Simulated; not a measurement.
# Te2W monolayer (2H): modes against uniaxial strain along a, the zigzag direction, with the width clamped, part 2 of 3

Aim: how do the optical modes of Te2W monolayer (2H) shift and split under this strain?

DFT PBEsol, scalar-relativistic, plane waves, PAW; PAW set soft_1.

So far: The structure; Relaxation.

### 2. Relaxation (continued)

Electrostatic potential energy in the ac plane at fractional y = 0.333, with atoms of Te within 0.2 Å of it. With pseudopotentials it is smooth inside the atoms' cores, unlike the true potential.

Ten even steps from '_' (-30 eV) to '@' (0 eV), each cell a mean:
```
@@@@@@@@@@@@@@@@@@@@@@@@@@@@
@@@@@@@@@@@@@@@@@@@@@@@@@@@@
@@@@@@@@@@@@@@@@@@@@@@@@@@@@
@@@@@@@@@@@@@@@@@@@@@@@@@@@@
@@@@@@@@@@@@@@@@@@@@@@@@@@@@
@@@@@@@@@@@@@@@@@@@@@@@@@@@@
@@@@@@@@@@@@@@@@@@@@@@@@@@@@
@@@@@@@@@@@@@@@@@@@@@@@@@@@@
@@@@@@@@@@@@@@@@@@@@@@@@@@@@
@@@@@@@@@@@@@@@@@@@@@@@@@@@@
@@@@@@@@@@@@@@@@@@@@@@@@@@@@
@@@@@@@@@@@@@@@@@@@@@@@@@@@@
@@@@@@@@@@@@@@@@@@@@@@@@@@@@
@@@@@@@@@@@@@@@@%%%%%%@@@@@@
##%%@@@@%%++::..==++++::..--
############++==--====--==**
##**++++**######********####
##%%%%%%##++..__==##**::__::
@@@@@@@@@@%%##**++++++++##%%
@@@@@@@@@@@@@@@@@@@@@@@@@@@@
@@@@@@@@@@@@@@@@@@@@@@@@@@@@
@@@@@@@@@@@@@@@@@@@@@@@@@@@@
@@@@@@@@@@@@@@@@@@@@@@@@@@@@
@@@@@@@@@@@@@@@@@@@@@@@@@@@@
```
Columns run along a (3.5 Å; values clipped at the 3rd and 97th percentile), rows up along c (31.0 Å). Atoms in or near the plane, at fractional coordinates: Te at (0.67, 0.38), Te at (0.67, 0.26).

### 3. Tight relaxation

Phonons need small forces and stress, so the relaxation is finished with tight tolerances on 9×9×1 k points.

input.yaml reads:

```yaml
crystal:
  lattice:
    - [3.4953824716, 0.0, 0.0]
    - [-1.7476912358, 3.0270900164, 0.0]
    - [0.0, 0.0, 31.0]
  atoms:
    - { symbol: W, position: [0.3333333333, 0.6666666667, 0.3225806452] }
    - { symbol: Te, position: [0.6666666667, 0.3333333333, 0.3809922086] }
    - { symbol: Te, position: [0.6666666667, 0.3333333333, 0.2641690817] }
  periodic: [true, true, false]
kpoints:
  mp_grid: { grid: [9, 9, 1] }
hamiltonian:
  xc: pbesol
  pseudopotentials: { kind: paw, paw: { folder: soft_1 }, xc_functional: pbe }
scf:
  occupations: { method: fixed }
output:
  forces: true
  stress: true
  eigenvalues: true
  write_density: true
  write_potential: true
  elf: true
  volumetric_format: npy
relax:
  adjacent_minimum: "off"
  f_tol: 0.001
  max_steps: 60
  cell: { stress_2d_tol: 0.002 }
```

Command:

```console
$ dft run input.yaml --threads 4 --pin off --max-ram 16384MiB --backend cpu --events-out ev --progress --plain --runs-dir out
```

Numbers of over 12 decimals in the logs are rounded to 6 here.

The log of the run:

```text
[...]
Crystal: 3 atoms, lattice volume = 328.006 Å³
Basis set: ecut = 420 eV, 6373 PW (Γ), exchange–correlation on 48×48×432 points (8 copies of the dense FFT grid, shifted against one another)
Bands: 28, of which v1, the nominal top of the filled ones, is band 23 counted from 1 (22 counted from 0)
Symmetry: 12 space group operations
[...]
k-points: 12 of 81 (time reversal used)
[...]
° read free of the cell's end (the report's vacuum.weakly_bound_levels)
--- Relaxed structure (3 steps of the walk, 3 accepted, 1 SCFs on fresh bases) ---
[...]
cell:  # Å, volume = 327.9833 Å³
    - [3.495262, 0, 0]
    - [-1.747631, 3.026985, 0]
    - [0, 0, 31.0]
  atoms:
    - { symbol: W, position: [0.333333, 0.666667, 0.322581] }
    - { symbol: Te, position: [0.666667, 0.333333, 0.380994] }
    - { symbol: Te, position: [0.666667, 0.333333, 0.264167] }
[key lines of the parts left out:]
SCF converged after 10 iterations
Free energy (F): -24060.970579 eV
Fermi energy:    -4.746128 eV
P = ½ c Tr σ = 0.0000 N/m
```

Run time: 15 s. Hardware: 4 threads of Arm Neoverse V2, shared host; peak memory 0.62 GiB.

Little changed from the start: no atom moved by 0.005 Å and no cell edge by 0.1 %.

Valence density in the ac plane at fractional y = 0.333, with atoms of Te within 0.2 Å of it. It is the smooth field of the valence electrons, not physical close to the nuclei.

Ten steps, logarithmic in the rise over the least value, from '0' (0 e/Å³) to '9' (11 e/Å³), each cell a mean:
```
00000000000000
00000000000000
00000000000000
00000000000000
00000000000000
00000000000000
00000000000000
00000000000000
00000000000000
00000000000000
00000000000000
00000000000000
00000000000000
00000011111110
21112347899753
22222334666543
33333223333322
22122347999864
10001123444322
00000000000000
00000000000000
00000000000000
00000000000000
00000000000000
```
Columns run along a (3.5 Å), rows up along c (31.0 Å). Atoms in or near the plane, at fractional coordinates: Te at (0.67, 0.38), Te at (0.67, 0.26).

ELF in the ac plane at fractional y = 0.333, with atoms of Te within 0.2 Å of it. It is the smooth field of the valence electrons, not physical close to the nuclei.

Ten even steps from '_' (0.00) to '@' (0.77), each cell a mean:
```
____________________________
____________________________
____________________________
____________________________
____________________________
____________________________
____________________________
____________________________
____________________________
____________________________
____________________________
____________________________
______________..::::::....__
--..____::++##@@@@@@@@@@%%**
##==::--**##**==--::::--++##
++--::--==++**++==----==++**
--::::::--========--========
##++----**##++--......::==**
++::__..==##@@@@@@%%%%@@@@%%
__________..::==++++++==--::
____________________________
____________________________
____________________________
____________________________
```
Columns run along a (3.5 Å), rows up along c (31.0 Å). Atoms in or near the plane, at fractional coordinates: Te at (0.67, 0.38), Te at (0.67, 0.26).

Electrostatic potential energy in the ac plane at fractional y = 0.333, with atoms of Te within 0.2 Å of it. With pseudopotentials it is smooth inside the atoms' cores, unlike the true potential.

Ten even steps from '0' (-30 eV) to '9' (0 eV), each cell a mean:
```
99999999999999
99999999999999
99999999999999
99999999999999
99999999999999
99999999999999
99999999999999
99999999999999
99999999999999
99999999999999
99999999999999
99999999999999
99999999999999
99999999888999
78998521455213
77777754344346
76556777666677
78887510476202
99999876555578
99999999999999
99999999999999
99999999999999
99999999999999
99999999999999
```
Columns run along a (3.5 Å; values clipped at the 3rd and 97th percentile), rows up along c (31.0 Å). Atoms in or near the plane, at fractional coordinates: Te at (0.67, 0.38), Te at (0.67, 0.26).

The largest force component left is 0.0091 meV/Å, within the tolerances set.

### 4. Zone-centre response at rest

The force constants come from the linear response of the density to a displacement.

The modes at rest are the reference of the series.

input.yaml, the sections that differ from step 3:

```yaml
crystal:
  lattice:
    - [3.4952615932, 0.0, 0.0]
    - [-1.7476307966, 3.0269853326, 0.0]
    - [0.0, 0.0, 31.0]
  atoms:
    - { symbol: W, position: [0.3333333333, 0.6666666667, 0.3225806452] }
    - { symbol: Te, position: [0.6666666667, 0.3333333333, 0.3809943546] }
    - { symbol: Te, position: [0.6666666667, 0.3333333333, 0.2641669358] }
  periodic: [true, true, false]
output:
  eigenvalues: true
phonons:
  method: dfpt
# kpoints, hamiltonian, scf: as in step 3
# relax: removed
```

The log of the run:

```text
Warning: crystal.symmetry: narrowed to the stabiliser of the run's FFT grids — unitary ops 12 → 6. A phonons.method: dfpt run fills in the rows of the dynamical matrix that it does not solve by its symmetry operations, which is exact only for operations that map its FFT grids onto themselves: filled in by any other, the frequencies could depend on the order in which like atoms are typed, or, by more than the grids' own error, on where the crystal sits among the grids' points. Excluded: 6 operations. The run can therefore solve more perturbations, solve them on more k-points, or both, and cost more. [rest of the remark cut]
[...]
Crystal: 3 atoms, lattice volume = 327.983 Å³
Basis set: ecut = 420 eV, 6373 PW (Γ), exchange–correlation on 48×48×432 points (8 copies of the dense FFT grid, shifted against one another)
Bands: 28, of which v1, the nominal top of the filled ones, is band 23 counted from 1 (22 counted from 0)
Symmetry: 12 space group operations
k-points: 25 of 81 (irreducible under 2 space group operations, time reversal used)
[...]
SCF iter   1: F=—  HF=-24061.469732 eV  |F-HF|=—  |Δ(HF+E_count)|=         —  Δρ=1.45e-2  dr2=2.77e0  ethr=3.10e-3  ⟨swp⟩=7.2  Hψ=3618  notcnv=0  defer=69
[...]
SCF iter  12: F=-24060.970579 eV  HF=-24060.970579 eV  |F-HF|=5.46e-11  |Δ(HF+E_count)|=  1.24e-10  Δρ=4.93e-8  dr2=1.01e-11  ethr=1.00e-12  ⟨swp⟩=28.1  Hψ=7905  notcnv=0
SCF 1 converged in 12 iterations: F = -24060.970579 eV  dr2 = 1.01e-11
[...]
DFPT response loops at Γ: preconditioner auto → none (the input reference at scf.mixing.eps_inf says where Resta's filter doesn't serve); β = 0.50; Broyden in place of MSR1
SCF converged after 12 iterations
Free energy (F): -24060.970579 eV
[...]
Internal energy: -24060.970579 eV  (E = F + TS)
E sigma→0 (E₀):  -24060.970579 eV
Fermi energy:    -4.746129 eV
[...]
--- Band table (eV; the first three rows and the last of 25) ---
  k-point 0: bands = [... 19 lower, -6.5362, -5.5870, -5.5870, -5.3713, -1.4818 (-1.4818°), -1.4818 (-1.4818°), -1.1913, -1.1913, ... 1 higher]
  k-point 1: bands = [... 19 lower, -6.3796, -5.8465, -5.6206, -5.3823, -2.1388, -2.0548, -1.5550 (-1.5550°), -1.2827, ... 1 higher]
  k-point 2: bands = [... 19 lower, -6.3901, -6.0461, -5.9659, -5.6049, -3.0571, -2.3164, -2.2323, -0.9367, ... 1 higher]
  k-point 24: bands = [... 19 lower, -7.8395, -7.3161, -6.1752, -5.2101, -3.3038, -2.6536, -2.4127, -0.7678, ... 1 higher]
  ° read free of the cell's end (the report's vacuum.weakly_bound_levels)
--- Phonons (Γ-DFPT): 6 representative perturbations + reference, on 25 of 81 k-points (Σ response iterations 24) ---
  ASR residual: 1.686e-4 → 0.000e0 eV/Å²; symmetrization residual: 3.607e-5 eV/Å²
  The last average, over the group as it would stand without the narrowing to the FFT grids, took up to 1.425e-5 eV/Å² of the zone centre's force constants
  ASR residual per site (eV/Å²): 1.69e-4 3.07e-5 9.59e-6
  Γ frequencies (cm⁻¹): 0.00 0.00 0.00 122.05 122.05 178.86 198.26 198.26 247.33
  non-analytic LO–TO correction: not included (Born effective charges unavailable; polar crystals: no LO–TO splitting at Γ)
```

Run time: 44 s. Hardware: 4 threads; peak memory 1.2 GiB.

Numbers from this step:

| Property | Result |
| --- | --- |
| sum-rule residual before enforcement | 1.69e-4 eV/Å² |
| point group | -6m2 |
| highest optical mode at the zone centre (no LO-TO term) | 247.3 cm⁻¹ |
| lowest optical zone-centre mode | 122.0 cm⁻¹ |

Without the LO-TO term. Patterns of degenerate modes are one choice out of their space. The modes at Γ (shares of kinetic energy by element, %):

```tsv
mode	frequency (cm⁻¹)	symmetry	W %	Te %
1	0.0	acoustic	42	58
2	0.0	acoustic	42	58
3	0.0	acoustic	42	58
4	122.0	E''	0	100
5	122.0	E''	0	100
6	178.9	A1'	0	100
7	198.3	E'	58	42
8	198.3	E'	58	42
9	247.3	A2''	58	42
```

Displacements in mode 4 (122.0 cm⁻¹), the largest set to 1:
```
W1   0.00  0.00  0.00
Te2  0.31  1.00  0.00
Te3 -0.31 -1.00  0.00
```

Displacements in mode 6 (178.9 cm⁻¹), the largest set to 1:
```
W1   0.00  0.00  0.00
Te2  0.00  0.00 -1.00
Te3  0.00  0.00  1.00
```

Before it was imposed, the acoustic sum rule was missed by 1.7e-4 eV/Å². Small misses are needed for a sound result but don't prove that mesh and cutoff are converged. The lowest optical mode is real, 122 cm⁻¹.

### 5. A member of the series: uniaxial strain of +5 % along a, the zigzag direction, with the width clamped

The cell takes a uniaxial strain of +5 % along a, the zigzag direction, with the width clamped. The cell is held, and the atoms relax in it.

input.yaml, the sections that differ from step 4:

```yaml
crystal:
  lattice:
    - [3.6700246727, 0.0, 0.0]
    - [-1.8350123364, 3.0269853326, 0.0]
    - [0.0, 0.0, 31.0]
  atoms:
    - { symbol: W, position: [0.3311039701, 0.6622079403, 0.3225806452] }
    - { symbol: Te, position: [0.6677813482, 0.3355626966, 0.3800779223] }
    - { symbol: Te, position: [0.6677813482, 0.3355626966, 0.2650833681] }
  periodic: [true, true, false]
scf:
  occupations: { method: gaussian, width: 0.02 }
output:
  forces: true
  stress: true
  eigenvalues: true
relax:
  adjacent_minimum: "off"
  f_tol: 0.001
  max_steps: 60
# kpoints, hamiltonian: as in step 4
# phonons: removed
```

The log of the run:

```text
[...]
F+E_penalty+E_count = -24060.90116472 eV   max|allowed force component| = 7.593e-4 eV/Å
  cell:  # Å, volume = 344.3824 Å³
    - [3.6700246727, 3.031088592459548e-11, 0.0]
    - [-1.835012336375, 3.026985, 0.0]
    - [0.0, 0.0, 31.0]
  atoms:
    - { symbol: W, position: [0.330539, 0.661077, 0.3225806452] }
    - { symbol: Te, position: [0.668064, 0.336128, 0.379851] }
    - { symbol: Te, position: [0.668064, 0.336128, 0.265310] }
[key lines of the parts left out:]
SCF converged after 6 iterations
Free energy (F): -24060.901165 eV
Fermi energy:    -4.371672 eV
P = ½ c Tr σ = -2.3911 N/m
```

Wall time 25 s (4 threads); peak memory 0.71 GiB.

Relaxation path:

```tsv
step	energy less that of the first step (eV)	largest force component (eV/Å)
1	0.0000	0.1008
2	0.0072	0.3327
3	-0.0009	0.0056
4	-0.0009	0.0008
```

Relaxation step 2 was tried and not accepted.

The run keeps the 4 symmetry operations that it works with, so distortions that break them were not tested.

Final coordinates:

```
W Te
1.0
     3.67002    0.00000    0.00000
    -1.83501    3.02699    0.00000
     0.00000    0.00000   31.00000
W Te
1 2
Direct
  0.33054 0.66108 0.32258
  0.66806 0.33613 0.37985
  0.66806 0.33613 0.26531
```

Numbers from this step:

* gap on the k-mesh: 0.9350 eV
* area per atom: 3.703 Å²

The largest force component left is 0.76 meV/Å.

### 6. Zone-centre modes of the member: uniaxial strain of +5 % along a, the zigzag direction, with the width clamped

The zone-centre modes follow for uniaxial strain of +5 % along a, the zigzag direction, with the width clamped.

input.yaml, the sections that differ from step 5:

```yaml
crystal:
  lattice:
    - [3.6700246727, 0.0, 0.0]
    - [-1.8350123364, 3.0269853326, 0.0]
    - [0.0, 0.0, 31.0]
  atoms:
    - { symbol: W, position: [0.3305385153, 0.6610770307, 0.3225806452] }
    - { symbol: Te, position: [0.6680640757, 0.3361281514, 0.3798513217] }
    - { symbol: Te, position: [0.6680640757, 0.3361281514, 0.2653099687] }
  periodic: [true, true, false]
scf:
  occupations: { method: fixed }
output:
  eigenvalues: true
phonons:
  method: dfpt
# kpoints, hamiltonian: as in step 5
# relax: removed
```

The log of the run:

```text
[...]
Crystal: 3 atoms, lattice volume = 344.382 Å³
Basis set: ecut = 420 eV, 6659 PW (Γ), exchange–correlation on 60×60×432 points (8 copies of the dense FFT grid, shifted against one another)
Bands: 28, of which v1, the nominal top of the filled ones, is band 23 counted from 1 (22 counted from 0)
Symmetry: 4 space group operations
k-points: 25 of 81 (irreducible under 2 space group operations, time reversal used)
[...]
SCF iter   1: F=—  HF=-24061.323576 eV  |F-HF|=—  |Δ(HF+E_count)|=         —  Δρ=1.39e-2  dr2=2.17e0  ethr=3.10e-3  ⟨swp⟩=7.2  Hψ=3601  notcnv=0  defer=70
[...]
SCF iter  11: F=-24060.901165 eV  HF=-24060.901165 eV  |F-HF|=1.38e-10  |Δ(HF+E_count)|=  6.08e-10  Δρ=9.89e-8  dr2=4.58e-11  ethr=1.00e-12  ⟨swp⟩=28.0  Hψ=7971  notcnv=0
SCF 1 converged in 11 iterations: F = -24060.901165 eV  dr2 = 4.58e-11
[...]
SCF converged after 11 iterations
Free energy (F): -24060.901165 eV
[...]
Internal energy: -24060.901165 eV  (E = F + TS)
E sigma→0 (E₀):  -24060.901165 eV
Fermi energy:    -4.839180 eV
[...]
--- Band table (eV; the first three rows and the last of 25) ---
  k-point 0: bands = [... 19 lower, -6.5672, -5.9842, -5.6783, -5.1988, -1.9371 (-1.9371°), -1.7424 (-1.7424°), -1.6853 (-1.6853°), -1.2996, ... 1 higher]
  k-point 1: bands = [... 19 lower, -6.8445, -6.2588, -5.6114, -5.2252, -2.2786, -2.1010, -2.0908, -1.7125, ... 1 higher]
  k-point 2: bands = [... 19 lower, -6.8261, -6.4786, -5.9099, -5.4739, -2.9526, -2.7169, -2.5323, -1.3226, ... 1 higher]
  k-point 24: bands = [... 19 lower, -7.7497, -7.4579, -6.1948, -5.2048, -3.3409, -3.2244, -2.3800, -0.9891, ... 1 higher]
  ° read free of the cell's end (the report's vacuum.weakly_bound_levels)
[...]
ASR residual: 8.281e-5 → 0.000e0 eV/Å²; symmetrization residual: 1.620e-5 eV/Å²
[...]
ASR residual per site (eV/Å²): 8.28e-5 4.02e-5 3.90e-5
  Γ frequencies (cm⁻¹): 0.00 0.00 0.00 120.03 121.21 177.33 192.45 198.54 242.55
[...]
```

The job ended after 65 s (4 threads; peak memory 1.3 GiB).

Numbers from this step:

```
sum-rule residual before enforcement                    : 8.28e-5 eV/Å²
point group                                             : mm2
highest optical mode at the zone centre (no LO-TO term) : 242.6 cm⁻¹
lowest optical zone-centre mode                         : 120.0 cm⁻¹
```

Without the LO-TO term. Patterns of degenerate modes are one choice out of their space. Modes at Γ, with each element's share of the kinetic energy:

```tsv
mode	frequency (cm⁻¹)	symmetry	W %	Te %
1	0.0	acoustic	42	58
2	0.0	acoustic	42	58
3	0.0	acoustic	42	58
4	120.0	A2	0	100
5	121.2	B1	0	100
6	177.3	A1	2	98
7	192.4	B2	58	42
8	198.5	A1	56	44
9	242.6	B1	58	42
```

The lowest optical mode is real, 120 cm⁻¹, and the highest lies at 242.6 cm⁻¹.

### 7. Relaxation of a member: uniaxial strain of -3 % along a, the zigzag direction, with the width clamped

The cell takes a uniaxial strain of -3 % along a, the zigzag direction, with the width clamped. The cell is held, and the atoms relax in it.

input.yaml, the sections that differ from step 6:

```yaml
crystal:
  lattice:
    - [3.3904037455, 0.0, 0.0]
    - [-1.6952018727, 3.0269853326, 0.0]
    - [0.0, 0.0, 31.0]
  atoms:
    - { symbol: W, position: [0.3344391022, 0.6688782044, 0.3225806452] }
    - { symbol: Te, position: [0.6661137822, 0.3322275645, 0.3814576429] }
    - { symbol: Te, position: [0.6661137822, 0.3322275645, 0.2637036475] }
  periodic: [true, true, false]
scf:
  occupations: { method: gaussian, width: 0.02 }
output:
  forces: true
  stress: true
  eigenvalues: true
relax:
  adjacent_minimum: "off"
  f_tol: 0.001
  max_steps: 60
# kpoints, hamiltonian: as in step 6
# phonons: removed
```

The log of the run:

```text
[...]
Crystal: 3 atoms, lattice volume = 318.144 Å³
Basis set: ecut = 420 eV, 6197 PW (Γ), exchange–correlation on 48×48×432 points (8 copies of the dense FFT grid, shifted against one another)
Bands: 28, of which v1, the nominal top of the filled ones, is band 23 counted from 1 (22 counted from 0)
Symmetry: 4 space group operations
[...]
F+E_penalty+E_count = -24060.93854590 eV   max|allowed force component| = 4.010e-5 eV/Å
  cell:  # Å, volume = 318.1438 Å³
    - [3.3904037455, -2.800152281769021e-11, 0.0]
    - [-1.695201872725, 3.026985, 0.0]
    - [0.0, 0.0, 31.0]
  atoms:
    - { symbol: W, position: [0.334991, 0.669982, 0.3225806452] }
    - { symbol: Te, position: [0.665838, 0.331676, 0.381691] }
    - { symbol: Te, position: [0.665838, 0.331676, 0.263471] }
[key lines of the parts left out:]
SCF converged after 5 iterations
Free energy (F): -24060.938546 eV
Fermi energy:    -4.036611 eV
P = ½ c Tr σ = 1.8966 N/m
```

Wall time 28 s (4 threads); peak memory 0.7 GiB; 1.8 min of CPU time.

[end of part 2 of 3]

[Logs are printed without paths, hosts, clocks, repeated set-up lines and the standing remarks that a program may print on its own settings, such as how far it seeks lower states.]

[Hosts, paths, dates, database ids (printed as entryN), source tags and the programs' standing remarks are cut or masked in the printed files.]
